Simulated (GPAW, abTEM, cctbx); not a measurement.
# HfPbO3: the scripts behind a bonding study

Short scripts, each with its output. The structure was built from the perovskite structure type, with a starting volume within about 10 % of a database entry's, and then relaxed; it need not be the stable form.

## Step 1: Relax the structure

```text
cell
1.0
     4.227555245    0.000000000    0.000000000
     0.000000000    4.227555245    0.000000000
     0.000000000    0.000000000    4.227555245
Pb Hf O
1 1 3
Direct
0.000000000 0.000000000 0.000000000
0.500000000 0.500000000 0.500000000
0.000000000 0.500000000 0.500000000
0.500000000 0.000000000 0.500000000
0.500000000 0.500000000 0.000000000
```

```python
from ase.constraints import FixSymmetry
from ase.filters import FrechetCellFilter
from ase.io import read, write
from ase.optimize import BFGS
from ase.parallel import parprint
from gpaw import GPAW, PW, FermiDirac

atoms = read("start.vasp")
atoms.set_constraint(FixSymmetry(atoms))
atoms.calc = GPAW(mode=PW(900), xc="PBE", kpts={"size": (4, 4, 4), "gamma": True},
                 occupations=FermiDirac(0.05), maxiter=120, symmetry={"tolerance": 1e-5}, txt="relax.txt")
BFGS(FrechetCellFilter(atoms), maxstep=0.15).run(fmax=0.03, steps=40)
parprint("cell  %.4f %.4f %.4f  %.2f %.2f %.2f" % tuple(atoms.cell.cellpar()))
parprint("volume %.3f A^3, largest force %.3f eV/A, largest stress %.2f GPa" % (atoms.get_volume(), abs(atoms.get_forces()).max(), 160.218 * abs(atoms.get_stress()).max()))
atoms.set_constraint()
write("relaxed.vasp", atoms, direct=True)
```

```console
$ OMP_NUM_THREADS=1 mpirun -n 4 gpaw python run.py > gpaw.log
```

```text
      Step        Energy          fmax
BFGS:    0      -39.240194        0.584969
BFGS:    1      -39.253985        0.517406
BFGS:    2      -39.301101        0.034274
BFGS:    3      -39.301286        0.001581
cell  4.1701 4.1701 4.1701  90.00 90.00 90.00
volume 72.519 A^3, largest force 0.000 eV/A, largest stress 0.02 GPa
```

Time: 28 s on 4 cores of Arm Neoverse V2 (shared host), peak memory 0.9 GiB.

## Step 2: Build the all-electron density and subtract free atoms

```text
cell
1.0
     4.170134660    0.000000000    0.000000000
     0.000000000    4.170134660    0.000000000
     0.000000000    0.000000000    4.170134660
Pb Hf O
1 1 3
Direct
0.000000000 0.000000000 0.000000000
0.500000000 0.500000000 0.500000000
0.000000000 0.500000000 0.500000000
0.500000000 0.000000000 0.500000000
0.500000000 0.500000000 0.000000000
```

```python
import numpy as np
from ase.io import read
from ase.units import Bohr
from gpaw import GPAW, PW, FermiDirac
from gpaw.calculator import GPAW as OldGPAW
from gpaw.mpi import serial_comm, world
from scipy.special import erfc
from scipy.spatial import cKDTree

atoms = read("cell.vasp")
atoms.calc = GPAW(mode=PW(550), xc="PBE", kpts={"size": (5, 5, 5), "gamma": True},
                 occupations=FermiDirac(0.05), maxiter=120, symmetry={"tolerance": 1e-5}, txt="scf.txt")
atoms.get_potential_energy()
rho = atoms.calc.get_all_electron_density(gridrefinement=2)
moments = atoms.get_magnetic_moments() if atoms.calc.get_number_of_spins() == 2 else np.zeros(len(atoms))
total = atoms.get_magnetic_moment() if moments.any() else 0.0
if world.rank == 0:
    free = OldGPAW(mode=PW(550), xc="PBE", txt=None, communicator=serial_comm)
    neutral = atoms.copy()
    neutral.set_initial_magnetic_moments(None)
    free.initialize(neutral)
    free.set_positions(neutral)
    drho = rho - free.get_all_electron_density(gridrefinement=2)
    # GPAW starts from confined atoms: exchange their smooth part for that of the datasets' free atoms
    h = np.stack(np.meshgrid(*[np.fft.fftfreq(n, 1 / n) for n in drho.shape], indexing="ij"), -1)
    gabs = np.linalg.norm(h @ atoms.cell.reciprocal(), axis=-1)
    tails = np.fft.fftn(free.get_pseudo_density(gridrefinement=2))
    g, form, v0 = np.linspace(0, gabs.max(), 1500), {}, 0
    for e in set(atoms.symbols):
        idx = atoms.symbols.search(e)
        d = free.setups[idx[0]].data
        r, w = d.rgd.r_g * Bohr, d.rgd.r_g**2 * d.rgd.dr_g
        j0 = np.sinc(2 * g[:, None] * r)
        smooth = sum(f * p**2 for f, p in zip(d.f_j, d.phit_jg)) + np.sqrt(4 * np.pi) * d.nct_g
        full = sum(f * p**2 for f, p in zip(d.f_j, d.phi_jg)) + np.sqrt(4 * np.pi) * d.nc_g
        phase = sum(np.exp(-2j * np.pi * h @ s) for s in atoms.get_scaled_positions()[idx])
        tails -= np.interp(gabs, g, j0 @ (smooth * w)) * phase * drho.size / atoms.get_volume()
        form[e] = j0 @ (full * w)
        v0 += 2 * np.pi / 3 * 14.3996 * (full * w * r**2).sum() * len(idx)  # V A^3
    tails *= 0.5 * erfc((gabs - 1.8) / 0.25)  # the tails differ at long wavelengths alone
    drho += np.fft.ifftn(tails).real  # crystal minus superposed spherical free atoms
    np.save("drho.npy", drho)
    dv = atoms.get_volume() / drho.size
    print("grid", drho.shape, " electrons %.3f" % (rho.sum() * dv), " moved by bonding %.3f e" % (abs(drho).sum() * dv / 2))
    pts = np.indices(drho.shape).reshape(3, -1).T / drho.shape @ atoms.cell
    shifts = (np.indices((3, 3, 3)).reshape(3, -1).T - 1) @ atoms.cell
    images = (atoms.positions[None] + shifts[:, None]).reshape(-1, 3)
    dist, idx = cKDTree(images).query(pts, k=4)
    out = drho.ravel()[dist[:, 0] > 0.5]
    print("deformation density beyond 0.5 A of the nuclei: max %.3f, min %.3f e/A^3" % (out.max(), out.min()))
    tie = dist < dist[:, :1] + 1e-4
    q = -np.bincount((idx % len(atoms))[tie], (drho.ravel()[:, None] / tie.sum(1, keepdims=True) * tie)[tie], len(atoms)) * dv
    print("atom        x       y       z   Voronoi charge  moment")
    for a, s, c, m in zip(atoms, atoms.get_scaled_positions(), q, moments):
        print("%-2s%-3d %7.4f %7.4f %7.4f %10.3f %10.2f" % (a.symbol, a.index + 1, *s, c, m))
    np.savez("free.npz", g=g, **form)
    print("mean inner potential of superposed free atoms %.3f V" % (v0 / atoms.get_volume()))
    print("total magnetic moment %.3f muB" % total)
```

```console
$ OMP_NUM_THREADS=1 mpirun -n 4 gpaw python run.py > gpaw.log
```

```text
grid (48, 48, 48)  electrons 178.000  moved by bonding 1.580 e
deformation density beyond 0.5 A of the nuclei: max 0.311, min -0.127 e/A^3
atom        x       y       z   Voronoi charge  moment
Pb1    0.0000  0.0000  0.0000      0.578       0.00
Hf2    0.5000  0.5000  0.5000      0.483       0.00
O 3    0.0000  0.5000  0.5000     -0.354       0.00
O 4    0.5000  0.0000  0.5000     -0.354       0.00
O 5    0.5000  0.5000  0.0000     -0.354       0.00
mean inner potential of superposed free atoms 21.315 V
total magnetic moment 0.000 muB
```

Time: 7.4 s.

## Step 3: Fourier-transform the difference

```python
from cctbx import adptbx, crystal, miller, xray
from cctbx.eltbx import tiny_pse
import numpy as np

cs = crystal.symmetry(unit_cell=(4.1701, 4.1701, 4.1701, 90, 90, 90), space_group_symbol='Hall: -P 4 2 3')  # Pm-3m
atoms = [  # label, site, U (iso, or U11 U22 U33 U12 U13 U23 in A^2), occupancy
    ("Pb1", (0, 0, 0), 0.0000, 1),
    ("Hf1", (0.5, 0.5, 0.5), 0.0000, 1),
    ("O1", (0, 0.5, 0.5), 0.0000, 1),
]
xs = xray.structure(crystal_symmetry=cs)
for label, site, u, occ in atoms:
    u = adptbx.u_cif_as_u_star(cs.unit_cell(), u) if isinstance(u, tuple) else u
    xs.add_scatterer(xray.scatterer(label, site=site, u=u, occupancy=occ))
xs.scattering_type_registry(table="wk1995")
drho = np.load("drho.npy")
T = np.array([[1, 0, 0], [0, 1, 0], [0, 0, 1]])  # conventional axes in terms of the primitive ones
dF = np.fft.ifftn(drho) * 72.51874  # electrons a conventional cell, indexed by primitive hkl
ms = miller.build_set(cs, anomalous_flag=False, d_min=0.9).sort("resolution")
iam = ms.structure_factors_from_scatterers(xs, algorithm="direct").f_calc()
p1 = xs.expand_to_p1()
z = np.array([tiny_pse.table(sc.scattering_type).atomic_number() for sc in p1.scatterers()])
x = np.array(p1.sites_frac())
free = np.load("free.npz")
print("static structure factors of the conventional cell: F in electrons, V (Mott-Bethe) in volts")
print("   h  k  l      d  |F| table  |F| free   |F| DFT   change   |V| free  |V| DFT  change %")
for h, d, table in list(zip(ms.indices(), ms.d_spacings().data(), iam.data()))[:16]:
    df = dF[tuple(np.rint(np.linalg.solve(T, h)).astype(int))]
    phase = np.exp(2j * np.pi * x @ h)
    f = sum(np.interp(1 / d, free["g"], free[sc.scattering_type]) * p for sc, p in zip(p1.scatterers(), phase))
    fz = (z * phase).sum()
    c = 14.3996 * d * d / (np.pi * cs.unit_cell().volume())
    v0, v1 = abs(fz - f) * c, abs(fz - f - df) * c
    print("%4d%3d%3d %7.4f %9.3f %9.3f %9.3f %8.3f %9.3f %8.3f %8s" % (h + (d, abs(table), abs(f), abs(f + df), abs(f + df) - abs(f), v0, v1, "%.1f" % (100 * (v1 / v0 - 1)) if v0 > 0.02 else "-")))
```

```console
$ python run.py
```

```text
static structure factors of the conventional cell: F in electrons, V (Mott-Bethe) in volts
   h  k  l      d  |F| table  |F| free   |F| DFT   change   |V| free  |V| DFT  change %
   0  1  0  4.1701     2.718     2.684     2.267   -0.417     0.752    0.294    -61.0
   0  1  1  2.9487   128.831   128.797   128.338   -0.459     9.454    9.706      2.7
   1  1  1  2.4076    25.053    25.006    25.979    0.973     3.295    2.939    -10.8
   0  2  0  2.0850   139.388   139.162   139.904    0.741    10.672   10.468     -1.9
   0  2  1  1.8649     3.344     3.488     3.388   -0.100     0.327    0.305     -6.7
   1  2  1  1.7024   112.513   112.386   112.349   -0.037     6.158    6.164      0.1
   0  2  2  1.4744   121.221   121.096   121.197    0.101     7.818    7.804     -0.2
   0  3  0  1.3900     3.904     3.976     3.652   -0.324     0.241    0.202    -16.4
   1  2  2  1.3900     3.904     3.976     4.064    0.088     0.241    0.252      4.5
   0  3  1  1.3187   101.943   101.839   102.052    0.214     4.854    4.830     -0.5
   1  3  1  1.2573    16.215    16.285    16.177   -0.109     1.770    1.781      0.6
   2  2  2  1.2038   109.286   109.225   109.147   -0.078     6.299    6.307      0.1
   0  3  2  1.1566     4.260     4.284     4.180   -0.104     0.193    0.184     -4.5
   1  3  2  1.1145    94.108    94.008    94.013    0.005     4.082    4.082     -0.0
   0  4  0  1.0425   100.651   100.598   100.579   -0.019     5.317    5.319      0.0
   2  3  2  1.0114     4.437     4.466     4.455   -0.011     0.159    0.159     -0.5
```

Time: 0.23 s on 1 core of Arm Neoverse V2 (shared host), peak memory 0.08 GiB.

## Step 4: Propagate a plane wave with and without the bonding term

```python
import abtem
import numpy as np
from ase.build import make_supercell
from ase.io import read

abtem.config.set({"dask.lazy": False, "fft": "fftw", "diagnostics.progress_bar": False})
M = [[0, 0, -1], [-1, 1, 0], [1, 1, 0]]  # rows: x, y and beam direction in the primitive cell's axes
unit = make_supercell(read("cell.vasp"), M)
unit.set_cell(list(unit.cell.lengths()) + [90, 90, 90], scale_atoms=True)
unit.positions[:, 2] += 0.7372  # keeps atomic planes off the slice boundaries
unit.wrap()
slab = unit * (2, 2, 66)
print(slab.get_chemical_formula(), "| box %.2f x %.2f x %.2f A" % tuple(slab.cell.lengths()))

# change of the potential by bonding, from the DFT deformation density (Poisson's equation term by term)
drho = np.load("drho.npy")
prim = read("cell.vasp")
h = np.stack(np.meshgrid(*[np.fft.fftfreq(n, 1 / n) for n in drho.shape], indexing="ij"), -1).reshape(-1, 3).astype(int)
g2 = ((h @ prim.cell.reciprocal()) ** 2).sum(1)
keep = (g2 > 0) & (g2 < 2.5**2)
shape = (120, 169, 36)
vg = np.zeros(shape, complex)
hm = h[keep] @ np.array(M).T
move = np.exp(-2j * np.pi * hm[:, 2] * (0.7372 / unit.cell[2, 2] - 0.5 / shape[2]))  # the same shift, sampled at mid-points
vg[tuple(hm.T % np.array(shape)[:, None])] = -14.3996 / np.pi * (np.fft.fftn(drho).ravel() / drho.size)[keep] / g2[keep] * move
dV = np.fft.ifftn(vg).real * vg.size
dV = dV.reshape(120, 169, 4, 9).mean(3) * unit.cell[2, 2] / 4  # V A, projected in each slice
dV = np.tile(dV.transpose(2, 0, 1), (66, 2, 2))


def build(atoms):
    p = abtem.Potential(atoms, gpts=(240, 338), slice_thickness=[slab.cell[2, 2] / 264] * 264,
                        parametrization="lobato", projection="infinite", exit_planes=24).build()
    p.array[:] += BONDING * dV
    return p


sigmas = {'Pb': 0.072, 'Hf': 0.074, 'O': 0.105}  # r.m.s. displacement along each axis, A
u = np.array([sigmas[s] for s in slab.symbols])[:, None]
rng = np.random.default_rng(306)


def potentials():
    for _ in range(3):  # frozen phonons, one configuration at a time
        atoms = slab.copy()
        atoms.positions += u * rng.standard_normal((len(atoms), 3))
        atoms.wrap()
        yield build(atoms)


for label, BONDING in (("IAM", 0.0), ("DFT", 1.0)):
    print("=====", label)
    rng = np.random.default_rng(306)  # the same displacements for both
    potential = build(slab)
    print("grid", potential.gpts, "slices", potential.num_slices)
    thickness = potential.exit_thicknesses
    wave = abtem.PlaneWave(energy=200000)
    dp = np.mean([wave.multislice(p).diffraction_patterns(max_angle="valid").array for p in potentials()], axis=0)
    hkl = [(0, 0, 0), (0, 0, 1), (1, -1, 0), (1, -1, 1), (0, 0, 2), (1, -1, 2), (2, -2, 0)]
    nx, ny = dp.shape[-2:]
    print("intensity of each beam, fraction of the incident wave")
    print("  t (A)" + "".join("%9s" % " ".join(map(str, h)) for h in hkl) + "  diffuse    total")
    grid = np.zeros((nx, ny), bool)
    grid[nx // 2 % 2::2, ny // 2 % 2::2] = True
    for t, a in list(zip(thickness, dp))[1:]:
        idx = [np.rint(np.array(M) @ np.linalg.solve([[1, 0, 0], [0, 1, 0], [0, 0, 1]], h)).astype(int) for h in hkl]
        print("%7.1f" % t + "".join("%9.5f" % a[nx // 2 + i[0] * 2, ny // 2 + i[1] * 2] for i in idx) + "%9.4f%9.4f" % (a[~grid].sum(), a.sum()))
```

```console
$ python run.py
```

```text
Hf528O1584Pb528 | box 8.34 x 11.79 x 389.23 A
===== IAM
grid (240, 338) slices 264
intensity of each beam, fraction of the incident wave
  t (A)    0 0 0    0 0 1   1 -1 0   1 -1 1    0 0 2   1 -1 2   2 -2 0  diffuse    total
   35.4  0.65787  0.00594  0.01807  0.00111  0.02519  0.01044  0.01165   0.0576   0.9949
   70.8  0.56175  0.01847  0.00854  0.01315  0.01956  0.01378  0.00623   0.1208   0.9886
  106.2  0.45942  0.02250  0.00483  0.02753  0.02615  0.01243  0.00542   0.1444   0.9862
  141.5  0.33427  0.06346  0.01104  0.02502  0.03185  0.00926  0.00335   0.1697   0.9829
  176.9  0.19722  0.09322  0.02171  0.02871  0.03279  0.00702  0.00411   0.1958   0.9798
  212.3  0.11693  0.11987  0.04304  0.02299  0.02422  0.00286  0.00604   0.2227   0.9757
  247.7  0.06240  0.13697  0.05311  0.01598  0.02118  0.00036  0.00816   0.2471   0.9719
  283.1  0.03093  0.14548  0.05251  0.01245  0.01758  0.00025  0.00757   0.2700   0.9679
  318.5  0.02848  0.12834  0.04315  0.01741  0.01926  0.00112  0.00500   0.2963   0.9640
  353.8  0.05261  0.11226  0.03235  0.02181  0.02164  0.00305  0.00335   0.3134   0.9603
  389.2  0.09601  0.08514  0.01825  0.02389  0.02386  0.00502  0.00365   0.3282   0.9571
===== DFT
grid (240, 338) slices 264
intensity of each beam, fraction of the incident wave
  t (A)    0 0 0    0 0 1   1 -1 0   1 -1 1    0 0 2   1 -1 2   2 -2 0  diffuse    total
   35.4  0.66280  0.00423  0.01933  0.00068  0.02391  0.01098  0.01132   0.0576   0.9949
   70.8  0.58427  0.01348  0.00936  0.01085  0.01659  0.01527  0.00522   0.1208   0.9886
  106.2  0.50528  0.01473  0.00442  0.02293  0.02109  0.01447  0.00389   0.1434   0.9862
  141.5  0.40042  0.04748  0.00725  0.02186  0.02527  0.01178  0.00178   0.1681   0.9830
  176.9  0.27487  0.07115  0.01533  0.02759  0.02498  0.00982  0.00257   0.1936   0.9799
  212.3  0.19622  0.09617  0.03250  0.02341  0.01778  0.00474  0.00510   0.2204   0.9758
  247.7  0.13263  0.11789  0.04210  0.01690  0.01614  0.00150  0.00788   0.2440   0.9721
  283.1  0.07670  0.13531  0.04610  0.01300  0.01428  0.00071  0.00788   0.2663   0.9682
  318.5  0.03657  0.13307  0.04377  0.01737  0.01729  0.00057  0.00505   0.2910   0.9645
  353.8  0.01773  0.13294  0.03740  0.02399  0.02201  0.00081  0.00295   0.3059   0.9611
  389.2  0.01181  0.12064  0.02559  0.03032  0.02767  0.00138  0.00327   0.3190   0.9582
```

Time: 22 s.

## Step 5: Get the inner potential from a slab

```python
import numpy as np
from ase.io import read
from ase.units import Bohr
from gpaw import GPAW, PW, FermiDirac
from gpaw.calculator import GPAW as OldGPAW
from gpaw.mpi import serial_comm, world
from scipy.special import erfc
from ase.build import make_supercell

M = [[0, -1, 0], [1, 0, 0], [0, 0, 1]]  # rows: x, y and surface normal in the primitive cell's axes
unit = make_supercell(read("cell.vasp"), M)
unit.set_cell(list(unit.cell.lengths()) + [90, 90, 90], scale_atoms=True)
unit.positions[:, 2] -= 1.0450
unit.wrap()
atoms = unit * (1, 1, 3)
thickness = atoms.cell[2, 2]
atoms.center(vacuum=6, axis=2)
atoms.pbc = (True, True, False)
atoms.calc = GPAW(mode=PW(550), xc="PBE", kpts={"size": (4, 4, 1), "gamma": True},
                 occupations=FermiDirac(0.05), maxiter=120, symmetry={"tolerance": 1e-5}, poissonsolver={"dipolelayer": "xy"}, txt="slab.txt")
atoms.get_potential_energy()
rho = atoms.calc.get_all_electron_density(gridrefinement=2)
v = atoms.calc.get_electrostatic_potential().mean(axis=(0, 1))
ef = atoms.calc.get_fermi_level()
if world.rank == 0:
    free = OldGPAW(mode=PW(550), xc="PBE", txt=None, communicator=serial_comm)
    neutral = atoms.copy()
    neutral.set_initial_magnetic_moments(None)
    free.initialize(neutral)
    free.set_positions(neutral)
    drho = rho - free.get_all_electron_density(gridrefinement=2)
    # GPAW starts from confined atoms: exchange their smooth part for that of the datasets' free atoms
    h = np.stack(np.meshgrid(*[np.fft.fftfreq(n, 1 / n) for n in drho.shape], indexing="ij"), -1)
    gabs = np.linalg.norm(h @ atoms.cell.reciprocal(), axis=-1)
    tails = np.fft.fftn(free.get_pseudo_density(gridrefinement=2))
    g, form, v0 = np.linspace(0, gabs.max(), 1500), {}, 0
    for e in set(atoms.symbols):
        idx = atoms.symbols.search(e)
        d = free.setups[idx[0]].data
        r, w = d.rgd.r_g * Bohr, d.rgd.r_g**2 * d.rgd.dr_g
        j0 = np.sinc(2 * g[:, None] * r)
        smooth = sum(f * p**2 for f, p in zip(d.f_j, d.phit_jg)) + np.sqrt(4 * np.pi) * d.nct_g
        full = sum(f * p**2 for f, p in zip(d.f_j, d.phi_jg)) + np.sqrt(4 * np.pi) * d.nc_g
        phase = sum(np.exp(-2j * np.pi * h @ s) for s in atoms.get_scaled_positions()[idx])
        tails -= np.interp(gabs, g, j0 @ (smooth * w)) * phase * drho.size / atoms.get_volume()
        form[e] = j0 @ (full * w)
        v0 += 2 * np.pi / 3 * 14.3996 * (full * w * r**2).sum() * len(idx)  # V A^3
    tails *= 0.5 * erfc((gabs - 1.8) / 0.25)  # the tails differ at long wavelengths alone
    drho += np.fft.ifftn(tails).real  # crystal minus superposed spherical free atoms
    n = drho.mean(axis=(0, 1))
    dz = atoms.cell[2, 2] / len(n)
    dV = 180.951 * np.cumsum(np.cumsum(n)) * dz**2  # V; d2V/dz2 = e n / eps0, zero in the vacuum below
    step = dV[-1]
    print(atoms.get_chemical_formula(), "| slab of %.3f A, cell height %.2f A" % (thickness, atoms.cell[2, 2]))
    print("vacuum step across the slab %.3f V" % step)
    print("Fermi level below the vacuum: %.2f eV (bottom), %.2f eV (top)" % (v[3] - ef, v[-4] - ef))
    inside = np.arange(len(n)) * dz
    ramp = np.clip((inside - atoms.cell[2, 2] / 2) / thickness + 0.5, 0, 1) * step
    print("change of the mean inner potential by bonding %.3f V" % ((dV - ramp).sum() * dz / thickness))
    np.save("profile.npy", np.c_[inside, n, dV])
```

```console
$ OMP_NUM_THREADS=1 mpirun -n 4 gpaw python run.py > gpaw.log
```

```text
Hf3O9Pb3 | slab of 12.510 A, cell height 22.43 A
vacuum step across the slab 0.146 V
Fermi level below the vacuum: 3.54 eV (bottom), 3.42 eV (top)
change of the mean inner potential by bonding -3.410 V
```

Time: 51 s.

[Outputs are excerpts: Python notices, other lines and further rows are left out; steps that failed or that the build refused (PBEsol, TPSS) are not shown.]

[Logs are printed without paths, hosts, clocks, repeated set-up lines and the standing remarks that a program may print on its own settings, such as how far it seeks lower states.]
